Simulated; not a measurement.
## A vacancy of C at several sites of Al(111)/SiC(10-10) interface (233 atoms)

Aim: make a vacancy of C at several sites of Al(111)/SiC(10-10) interface (233 atoms), relax each, and compare their energies.

Method: Kohn-Sham DFT, PBE, PAW (set soft_2), plane waves.

### Step 1. The structure

The cell holds 233 atoms: 105 Al, 64 Si and 64 C. Its edges and angles: a = 15.930 Å, b = 15.930 Å, c = 12.819 Å, α = 90.0°, β = 90.0°, γ = 78.3°. It derives from Al and SiC. Fcc Al(111), 3 repeat layers, 35 surface cells, strained -0.09 and -0.09 %; wurtzite SiC(10-10), 2 layers, 16 cells, +0.09 and +0.09 %; outer planes 2.31 Å apart and 2.28 Å at the second interface of the periodic stack; not relaxed, displaced by a Gaussian of 0.02 Å. Regions: Al, 105 atoms (105 Al); SiC, 128 atoms (64 Si and 64 C).

Limits known from the start: The Brillouin zone is sampled at Γ only, in a cell whose shortest periodic width is 13 Å.

### Step 2. Single point at the start

The forces at the start show how far the geometry lies from a minimum of this functional.

Input file input.yaml:

```yaml
crystal:
  lattice:
    - [15.9304, 0.0, 0.0]
    - [3.22539, 15.60046, 0.0]
    - [0.0, 0.0, 12.81918]
  atoms:
    - { symbol: Al, position: [0.82871, 0.97083, 0.00075] }
    - { symbol: Al, position: [0.90285, 0.76279, 0.18445] }
    - { symbol: Al, position: [0.86453, 0.86971, 0.36727] }
    - { symbol: Al, position: [0.97008, 0.83046, 0.99948] }
    - { symbol: Al, position: [0.04963, 0.61741, 0.18311] }
    - { symbol: Al, position: [0.00883, 0.72615, 0.36778] }
    - { symbol: Al, position: [0.65556, 0.94027, 0.0] }
    - { symbol: Al, position: [0.7325, 0.73474, 0.18128] }
    - { symbol: Al, position: [0.69438, 0.83594, 0.36563] }
    - { symbol: Al, position: [0.79966, 0.80055, 0.00099] }
    - { symbol: Al, position: [0.87692, 0.58979, 0.18351] }
    - { symbol: Al, position: [0.83739, 0.69534, 0.36745] }
    - { symbol: Al, position: [0.94249, 0.65757, 0.99863] }
    - { symbol: Al, position: [0.01939, 0.447, 0.18055] }
    - { symbol: Al, position: [0.9818, 0.55288, 0.36633] }
    - { symbol: Al, position: [0.48528, 0.91562, 0.00148] }
    - { symbol: Al, position: [0.56068, 0.70722, 0.18383] }
    - { symbol: Al, position: [0.52647, 0.81069, 0.36504] }
    - { symbol: Al, position: [0.62941, 0.77102, 0.00026] }
    - { symbol: Al, position: [0.70386, 0.56411, 0.18163] }
    - { symbol: Al, position: [0.6667, 0.66639, 0.36549] }
    - { symbol: Al, position: [0.77367, 0.62833, 0.99859] }
    - { symbol: Al, position: [0.8492, 0.41697, 0.18395] }
    - { symbol: Al, position: [0.80935, 0.52348, 0.36342] }
    - { symbol: Al, position: [0.91436, 0.48616, 0.00094] }
    - { symbol: Al, position: [0.99071, 0.27496, 0.18395] }
    - { symbol: Al, position: [0.95324, 0.38052, 0.36637] }
    - { symbol: Al, position: [0.31463, 0.88645, 0.99776] }
    - { symbol: Al, position: [0.39156, 0.67471, 0.18178] }
    - { symbol: Al, position: [0.35175, 0.78044, 0.36652] }
    - { symbol: Al, position: [0.45757, 0.74299, 0.99858] }
    - { symbol: Al, position: [0.52976, 0.53638, 0.18309] }
    [... 195 atom lines left out ...]
    - { symbol: Si, position: [0.3632, 0.33127, 0.61473] }
    - { symbol: C, position: [0.3339, 0.23625, 0.54436] }
    - { symbol: Si, position: [0.24034, 0.45557, 0.75393] }
    - { symbol: C, position: [0.20813, 0.36047, 0.82192] }
    - { symbol: Si, position: [0.3001, 0.26796, 0.82226] }
    - { symbol: C, position: [0.39592, 0.29995, 0.75418] }
kpoints:
  mp_grid: { grid: [1, 1, 1] }
hamiltonian:
  xc: pbe
scf:
  occupations: { method: fermi_dirac, width: 0.025 }
output:
  forces: true
```

On the command line:

```
> dft run input.yaml --threads 4 --pin off --max-ram 8192MiB --backend cpu --events-out ev --progress --plain --runs-dir out
```

Numbers of over 12 decimals in the logs are rounded to 6 here.

Log:

```text
[...]
Pseudopotentials: kind: paw
Pseudopotential: Al, paw, valence charge 3, recommended cutoff 420 eV (normal), Al.paw
Pseudopotential: Si, paw, valence charge 4, recommended cutoff 420 eV (normal), Si.paw
Pseudopotential: C, paw, valence charge 4, recommended cutoff 420 eV (normal), C.paw
[... 5 lines on functional and potentials left out ...]
Crystal: 233 atoms, lattice volume = 3185.843 Å³
Basis set: ecut = 420 eV, 62383 PW (Γ), exchange–correlation on 216×216×180 points (8 copies of the dense FFT grid, shifted against one another)
Bands: 647, of which v1, the nominal top of the filled ones, is band 414 counted from 1 (413 counted from 0)
Symmetry: 1 space group operations
Space group: P1 (ITA 1), of the structure as read, at distance tolerance 1.5e-4 Å
k-points: 1
[... 7 lines on functional and potentials left out ...]
Initial density: superposition of atomic densities (neutral atoms: chi_scale 0, normalization atom), corrected by the library's trained network
Initial wavefunctions: pseudopotential atomic-orbital guess
[...]
SCF iter   1: F=—  HF=-113145.718818 eV  |F-HF|=—  |Δ(HF+E_count)|=         —  Δρ=4.80e-3  dr2=3.61e0  ethr=1.77e-3  ⟨swp⟩=5.0  Hψ=2760  notcnv=0  defer=176
preconditioner: auto → Kerker (q_TF=auto, 2.179 Å⁻¹)  [metal: Δε(μ)=0.031 eV  Ē_g=8.863 eV  σ=0.025 eV  W_gap=0.28  n_scr=550 (ndim 8)  ℏωp=18.9 eV  f_vac=0.000  D(μ)=124.43/eV (n_scr^D=1016)]
[...]
SCF iter  10: F=—  HF=-113145.320202 eV  |F-HF|=—  |Δ(HF+E_count)|=   2.92e-8  Δρ=1.31e-6  dr2=1.17e-7  ethr=9.96e-11  ⟨swp⟩=2.0  Hψ=844  notcnv=0  defer=192
SCF iter  11: F=-113145.320202 eV  HF=-113145.320202 eV  |F-HF|=7.58e-9  |Δ(HF+E_count)|=   1.01e-8  Δρ=4.60e-7  dr2=1.31e-8  ethr=1.21e-11  ⟨swp⟩=3.0  Hψ=1483  notcnv=0
SCF 1 converged in 11 iterations: F = -113145.320202 eV  dr2 = 1.31e-8
[...]
SCF converged after 11 iterations
Free energy (F): -113145.320202 eV
Harris-Foulkes:  -113145.320202 eV  (|F-HF|=7.58e-9)
Internal energy: -113145.073448 eV  (E = F + TS)
E sigma→0 (E₀):  -113145.196825 eV
Entropy (-TS):   -0.246754 eV (-1.059 meV/atom)
Fermi energy:    8.543111 eV
--- Per-component energies (eV) ---
[...]
Σ components = -113145.320202   (vs F -113145.320202, Δ=0.00e0)
--- Forces (eV/Å), atoms counted from 1 ---
  atom   1  Al    -0.04780747     0.32536897    -1.41138896
  atom   2  Al     0.12137326    -0.11906171    -0.07212166
  atom   3  Al     0.58049230    -0.22432673     0.47776202
  atom   4  Al     0.28531612    -0.14313420    -0.01552801
[...]
atom 233  C     -0.43905868    -0.13187074    -0.31542137
  max |Σ_I F_I| component: 4.63e-5 eV/Å
```

Elapsed: 70 s, on 4 threads of Arm Neoverse V1, shared host; peak memory 5 GiB.

Reading the cycles: dr2 is the Hartree energy of the density residual (eV), the measure of convergence; HF is the Harris–Foulkes estimate of the energy, which meets the free energy F at convergence.

The r.m.s. force at the start is 0.54 eV/Å.

### Step 3. Relaxation

With the cell held, the atoms are moved downhill towards a nearby minimum.

Input file input.yaml:

```yaml
crystal:
  lattice:
    - [15.9304, 0.0, 0.0]
    - [3.22539, 15.60046, 0.0]
    - [0.0, 0.0, 12.81918]
  atoms:
    [... the 233 atom lines of step 2 ...]
kpoints:
  mp_grid: { grid: [1, 1, 1] }
hamiltonian:
  xc: pbe
scf:
  occupations: { method: fermi_dirac, width: 0.025 }
output:
  forces: true
relax:
  f_tol: 0.05
  max_steps: 120
```

Log:

```text
[...]
Crystal: 233 atoms, lattice volume = 3185.843 Å³
Basis set: ecut = 420 eV, 62383 PW (Γ), exchange–correlation on 216×216×180 points (8 copies of the dense FFT grid, shifted against one another)
Bands: 647, of which v1, the nominal top of the filled ones, is band 414 counted from 1 (413 counted from 0)
Symmetry: 1 space group operations
[...]
k-points: 1
[...]
SCF iter   1: F=—  HF=-113145.718816 eV  |F-HF|=—  |Δ(HF+E_count)|=         —  Δρ=4.80e-3  dr2=3.61e0  ethr=1.77e-3  ⟨swp⟩=5.0  Hψ=2760  notcnv=0  defer=176
[...]
SCF iter   6: F=—  HF=-113145.320245 eV  |F-HF|=—  |Δ(HF+E_count)|=   3.07e-4  Δρ=5.80e-5  dr2=3.54e-4  ethr=3.51e-7  ⟨swp⟩=2.0  Hψ=812  notcnv=0  defer=192
SCF iter   7: F=-113145.320173 eV  HF=-113145.320206 eV  |F-HF|=3.35e-5  |Δ(HF+E_count)|=   3.82e-5  Δρ=1.93e-5  dr2=4.16e-5  ethr=7.56e-9  ⟨swp⟩=2.0  Hψ=1911  notcnv=0
SCF 1 converged in 7 iterations: F = -113145.320173 eV  dr2 = 4.16e-5
[...]
relax step   1: F+E_penalty+E_count = -113145.32017301 eV  Δ(F+E_penalty+E_count) = +0.000e0 eV  max|allowed force component| = 2.366e0 eV/Å  Δτ_max = 0.0000 Å  (7 SCF iters, dr2 threshold 6.25e-5 eV, accepted)
[...]
relax step   2: F+E_penalty+E_count = -113153.23307955 eV  Δ(F+E_penalty+E_count) = -7.913e0 eV  max|allowed force component| = 1.280e0 eV/Å  Δτ_max = 0.1949 Å  (7 SCF iters, dr2 threshold 1.00e-4 eV, accepted)
[...]
relax step   3: F+E_penalty+E_count = -113156.62981847 eV  Δ(F+E_penalty+E_count) = -3.397e0 eV  max|allowed force component| = 3.970e-1 eV/Å  Δτ_max = 0.1970 Å  (7 SCF iters, dr2 threshold 1.00e-4 eV, accepted)
relax step   4: F+E_penalty+E_count = -113157.87462156 eV  Δ(F+E_penalty+E_count) = -1.245e0 eV  max|allowed force component| = 3.452e-1 eV/Å  Δτ_max = 0.2000 Å  (8 SCF iters, dr2 threshold 1.52e-5 eV, accepted)
relax step   5: F+E_penalty+E_count = -113158.66086515 eV  Δ(F+E_penalty+E_count) = -7.862e-1 eV  max|allowed force component| = 2.405e-1 eV/Å  Δτ_max = 0.1966 Å  (8 SCF iters, dr2 threshold 1.15e-5 eV, accepted)
relax step   6: F+E_penalty+E_count = -113159.05168253 eV  Δ(F+E_penalty+E_count) = -3.908e-1 eV  max|allowed force component| = 2.185e-1 eV/Å  Δτ_max = 0.1952 Å  (7 SCF iters, dr2 threshold 2.81e-5 eV, accepted)
relax step   7: F+E_penalty+E_count = -113159.31033499 eV  Δ(F+E_penalty+E_count) = -2.587e-1 eV  max|allowed force component| = 1.746e-1 eV/Å  Δτ_max = 0.2000 Å  (7 SCF iters, dr2 threshold 2.32e-5 eV, accepted)
relax step   8: F+E_penalty+E_count = -113159.51825997 eV  Δ(F+E_penalty+E_count) = -2.079e-1 eV  max|allowed force component| = 1.949e-1 eV/Å  Δτ_max = 0.1948 Å  (7 SCF iters, dr2 threshold 1.95e-5 eV, accepted)
relax step   9: F+E_penalty+E_count = -113159.65203935 eV  Δ(F+E_penalty+E_count) = -1.338e-1 eV  max|allowed force component| = 1.964e-1 eV/Å  Δτ_max = 0.2000 Å  (7 SCF iters, dr2 threshold 2.43e-5 eV, accepted)
relax step  10: F+E_penalty+E_count = -113159.76136576 eV  Δ(F+E_penalty+E_count) = -1.093e-1 eV  max|allowed force component| = 1.015e-1 eV/Å  Δτ_max = 0.1978 Å  (7 SCF iters, dr2 threshold 3.86e-5 eV, accepted)
relax step  11: F+E_penalty+E_count = -113159.81161394 eV  Δ(F+E_penalty+E_count) = -5.025e-2 eV  max|allowed force component| = 3.142e-1 eV/Å  Δτ_max = 0.1950 Å  (7 SCF iters, dr2 threshold 2.75e-6 eV, accepted)
relax step  12: F+E_penalty+E_count = -113159.88823430 eV  Δ(F+E_penalty+E_count) = -7.662e-2 eV  max|allowed force component| = 1.255e-1 eV/Å  Δτ_max = 0.2000 Å  (7 SCF iters, dr2 threshold 2.64e-5 eV, accepted)
relax step  13: F+E_penalty+E_count = -113159.92762551 eV  Δ(F+E_penalty+E_count) = -3.939e-2 eV  max|allowed force component| = 8.200e-2 eV/Å  Δτ_max = 0.0428 Å  (6 SCF iters, dr2 threshold 2.51e-6 eV, accepted)
relax step  14: F+E_penalty+E_count = -113159.94664502 eV  Δ(F+E_penalty+E_count) = -1.902e-2 eV  max|allowed force component| = 6.552e-2 eV/Å  Δτ_max = 0.0412 Å  (8 SCF iters, accepted)
relax step  15: F+E_penalty+E_count = -113159.96375773 eV  Δ(F+E_penalty+E_count) = -1.711e-2 eV  max|allowed force component| = 6.236e-2 eV/Å  Δτ_max = 0.0639 Å  (8 SCF iters, accepted)
relax step  16: F+E_penalty+E_count = -113159.98735949 eV  Δ(F+E_penalty+E_count) = -2.360e-2 eV  max|allowed force component| = 1.369e-1 eV/Å  Δτ_max = 0.1706 Å  (10 SCF iters, accepted)
relax step  17: F+E_penalty+E_count = -113160.00723689 eV  Δ(F+E_penalty+E_count) = -1.988e-2 eV  max|allowed force component| = 1.046e-1 eV/Å  Δτ_max = 0.0970 Å  (6 SCF iters, dr2 threshold 1.70e-5 eV, accepted)
relax step  18: F+E_penalty+E_count = -113160.03714735 eV  Δ(F+E_penalty+E_count) = -2.991e-2 eV  max|allowed force component| = 8.621e-2 eV/Å  Δτ_max = 0.1950 Å  (7 SCF iters, dr2 threshold 6.39e-6 eV, accepted)
relax step  19: F+E_penalty+E_count = -113160.05111272 eV  Δ(F+E_penalty+E_count) = -1.397e-2 eV  max|allowed force component| = 1.447e-1 eV/Å  Δτ_max = 0.0946 Å  (7 SCF iters, dr2 threshold 4.34e-6 eV, accepted)
relax step  20: F+E_penalty+E_count = -113160.07411925 eV  Δ(F+E_penalty+E_count) = -2.301e-2 eV  max|allowed force component| = 1.474e-1 eV/Å  Δτ_max = 0.1854 Å  (6 SCF iters, dr2 threshold 1.42e-5 eV, accepted)
relax step  21: F+E_penalty+E_count = -113160.09743073 eV  Δ(F+E_penalty+E_count) = -2.331e-2 eV  max|allowed force component| = 6.051e-2 eV/Å  Δτ_max = 0.1150 Å  (6 SCF iters, dr2 threshold 2.17e-5 eV, accepted)
relax step  22: F+E_penalty+E_count = -113160.11640645 eV  Δ(F+E_penalty+E_count) = -1.898e-2 eV  max|allowed force component| = 7.647e-2 eV/Å  Δτ_max = 0.0465 Å  (8 SCF iters, accepted)
relax step  23: F+E_penalty+E_count = -113160.13387194 eV  Δ(F+E_penalty+E_count) = -1.747e-2 eV  max|allowed force component| = 5.072e-2 eV/Å  Δτ_max = 0.0871 Å  (9 SCF iters, accepted)
relax step  24: F+E_penalty+E_count = -113160.15374926 eV  Δ(F+E_penalty+E_count) = -1.988e-2 eV  max|allowed force component| = 6.813e-2 eV/Å  Δτ_max = 0.1015 Å  (9 SCF iters, accepted)
relax step  25: F+E_penalty+E_count = -113160.17223799 eV  Δ(F+E_penalty+E_count) = -1.849e-2 eV  max|allowed force component| = 1.077e-1 eV/Å  Δτ_max = 0.1403 Å  (9 SCF iters, accepted)
relax step  26: F+E_penalty+E_count = -113160.19946560 eV  Δ(F+E_penalty+E_count) = -2.723e-2 eV  max|allowed force component| = 8.627e-2 eV/Å  Δτ_max = 0.1124 Å  (6 SCF iters, dr2 threshold 1.16e-5 eV, accepted)
relax step  27: F+E_penalty+E_count = -113160.22812454 eV  Δ(F+E_penalty+E_count) = -2.866e-2 eV  max|allowed force component| = 5.418e-2 eV/Å  Δτ_max = 0.0644 Å  (7 SCF iters, dr2 threshold 4.78e-6 eV, accepted)
relax step  28: F+E_penalty+E_count = -113160.24026453 eV  Δ(F+E_penalty+E_count) = -1.214e-2 eV  max|allowed force component| = 5.404e-2 eV/Å  Δτ_max = 0.0639 Å  (9 SCF iters, accepted)
[...]
relax step  29: F+E_penalty+E_count = -113160.25091758 eV  Δ(F+E_penalty+E_count) = -1.065e-2 eV  max|allowed force component| = 4.173e-2 eV/Å  Δτ_max = 0.0325 Å  (9 SCF iters, accepted)
SCF converged after 9 iterations
Free energy (F): -113160.250918 eV
[...]
Internal energy: -113160.158330 eV  (E = F + TS)
E sigma→0 (E₀):  -113160.204624 eV
Entropy (-TS):   -0.092588 eV (-0.397 meV/atom)
Fermi energy:    8.429518 eV
[...]
Σ components = -113160.250918   (vs F -113160.250918, Δ=0.00e0)
--- Forces (eV/Å), atoms counted from 1 ---
  atom   1  Al    -0.01146327    -0.00045079     0.00564938
  atom   2  Al    -0.00170057    -0.02048973     0.00395861
  atom   3  Al     0.00787491    -0.00607120     0.01019133
  atom   4  Al    -0.00879310     0.00242027    -0.00397424
[...]
atom 233  C     -0.01395943     0.00193817     0.01125931
  max |Σ_I F_I| component: 9.54e-5 eV/Å
--- Relaxed structure (29 steps of the walk, 29 accepted, 0 SCFs on fresh bases) ---
  F+E_penalty+E_count = -113160.25091758 eV   max|allowed force component| = 4.173e-2 eV/Å
  atoms:
    - { symbol: Al, position: [0.826337, 1.009652, -0.039836] }
    - { symbol: Al, position: [0.839112, 0.806277, 0.233248] }
    - { symbol: Al, position: [0.898070, 0.862572, 0.413958] }
    - { symbol: Al, position: [0.954142, 0.837649, 1.001375] }
[...]
- { symbol: C, position: [0.402956, 0.293971, 0.747570] }
```

Elapsed: 25 min, on 4 threads; peak memory 4.9 GiB; 1.7 h of CPU time.

The relaxation converged after 29 steps, 14.9 eV below its start, with a largest force component of 0.042 eV/Å.

### Step 4. Single point at the relaxed geometry

The electronic structure is read at the final geometry, in a run of its own.

Input file input.yaml:

```yaml
crystal:
  lattice:
    - [15.9304, 0.0, 0.0]
    - [3.22539, 15.60046, 0.0]
    - [0.0, 0.0, 12.81918]
  atoms:
    - { symbol: Al, position: [0.82634, 0.00965, 0.96016] }
    - { symbol: Al, position: [0.83911, 0.80628, 0.23325] }
    - { symbol: Al, position: [0.89807, 0.86257, 0.41396] }
    - { symbol: Al, position: [0.95414, 0.83765, 0.00137] }
    - { symbol: Al, position: [0.04761, 0.61921, 0.15729] }
    - { symbol: Al, position: [0.01916, 0.71699, 0.34338] }
    [... 221 atom lines left out ...]
    - { symbol: Si, position: [0.36803, 0.328, 0.61118] }
    - { symbol: C, position: [0.33303, 0.23753, 0.54272] }
    - { symbol: Si, position: [0.24672, 0.44966, 0.75774] }
    - { symbol: C, position: [0.21892, 0.3558, 0.82787] }
    - { symbol: Si, position: [0.3124, 0.26154, 0.8216] }
    - { symbol: C, position: [0.40296, 0.29397, 0.74757] }
kpoints:
  mp_grid: { grid: [1, 1, 1] }
hamiltonian:
  xc: pbe
scf:
  occupations: { method: fermi_dirac, width: 0.025 }
output:
  forces: true
  stress: true
  populations: true
  dos:
    method: { smearing: { sigma: 0.1 } }
    de: 0.1
    projected: { site_lists: { Al: [Al], C: [C], Si: [Si] } }
  eigenvalues: true
  write_density: true
  write_potential: true
  volumetric_format: npy
```

Log:

```text
[...]
Crystal: 233 atoms, lattice volume = 3185.843 Å³
Basis set: ecut = 420 eV, 62383 PW (Γ), exchange–correlation on 216×216×180 points (8 copies of the dense FFT grid, shifted against one another)
Bands: 647, of which v1, the nominal top of the filled ones, is band 414 counted from 1 (413 counted from 0)
Symmetry: 1 space group operations
[...]
k-points: 1
[...]
SCF iter   1: F=—  HF=-113160.524721 eV  |F-HF|=—  |Δ(HF+E_count)|=         —  Δρ=4.25e-3  dr2=2.01e0  ethr=1.77e-3  ⟨swp⟩=5.0  Hψ=2758  notcnv=0  defer=187
[...]
SCF iter  10: F=-113160.250898 eV  HF=-113160.250898 eV  |F-HF|=7.28e-8  |Δ(HF+E_count)|=   1.65e-8  Δρ=4.26e-7  dr2=7.74e-8  ethr=1.21e-11  ⟨swp⟩=19.0  Hψ=5545  notcnv=0
SCF 1 converged in 10 iterations: F = -113160.250898 eV  dr2 = 7.74e-8
[...]
SCF converged after 10 iterations
Free energy (F): -113160.250898 eV
[...]
Internal energy: -113160.158325 eV  (E = F + TS)
E sigma→0 (E₀):  -113160.204612 eV
Entropy (-TS):   -0.092574 eV (-0.397 meV/atom)
Fermi energy:    8.429528 eV
[...]
--- Forces (eV/Å), atoms counted from 1 ---
  atom   1  Al    -0.01165876    -0.00052924     0.00563565
  atom   2  Al    -0.00171738    -0.02082837     0.00377499
  atom   3  Al     0.00790129    -0.00575217     0.01027861
  atom   4  Al    -0.00836438     0.00234723    -0.00329237
  atom   5  Al    -0.00696328    -0.01607450    -0.00051193
  atom   6  Al     0.00017596    -0.00342760     0.00669791
  atom   7  Al     0.00595685    -0.00242341     0.00568953
  atom   8  Al    -0.00787327     0.00872773    -0.00120903
  atom   9  Al    -0.00169648    -0.01394703     0.00444371
  atom  10  Al    -0.00190721    -0.00508733    -0.00693044
  atom  11  Al     0.00303886    -0.00033184     0.00071939
  atom  12  Al    -0.00833105    -0.00606383    -0.01427361
  atom  13  Al     0.00468199    -0.00450327     0.00018844
  atom  14  Al     0.01063425    -0.00465836    -0.00919624
[...]
atom 232  Si     0.01013353    -0.00394935    -0.00598527
  atom 233  C     -0.01635886     0.00215094     0.01194882
  max |Σ_I F_I| component: 7.33e-4 eV/Å
--- Stress (GPa, compression-positive) ---
        4.140403       0.296523      -0.318314
        0.296523       3.562955       0.683916
       -0.318313       0.683916       1.765359
  P = ⅓ Tr σ = 3.1562 GPa (31.562 kbar)
--- Band table (eV) ---
[...]
--- Löwdin populations: 233 sites ---
  site symbol       q [e]
     0     Al      2.6690
     1     Al      2.9506
     2     Al      2.6665
[...]
232      C      4.9649
  spilling = 0.011254 (of n_electrons = 827.000000)
```

It took 2.1 min on 4 threads; peak memory 5 GiB.

Numbers from this run:

| Item | Value |
| --- | --- |
| free energy | -113160.2509 eV |
| free energy per atom | -485.6663 eV/atom |
| SCF cycles | 10 |
| pressure | 3.156 GPa |
| r.m.s. force component | 0.00972 eV/Å |
| longest force | 0.04609 eV/Å |
| Fermi energy | 8.43 eV |
| levels partly filled by over 2 per cent | 4 |
| spilling of the projection | 0.01125 |

(Continued in part 2 of 2.)

[Logs are printed without paths, hosts, clocks, repeated set-up lines and the standing remarks that a program may print on its own settings, such as how far it seeks lower states.]

[Hosts, paths, dates, database ids (printed as entryN), source tags and the programs' standing remarks are cut or masked in the printed files.]
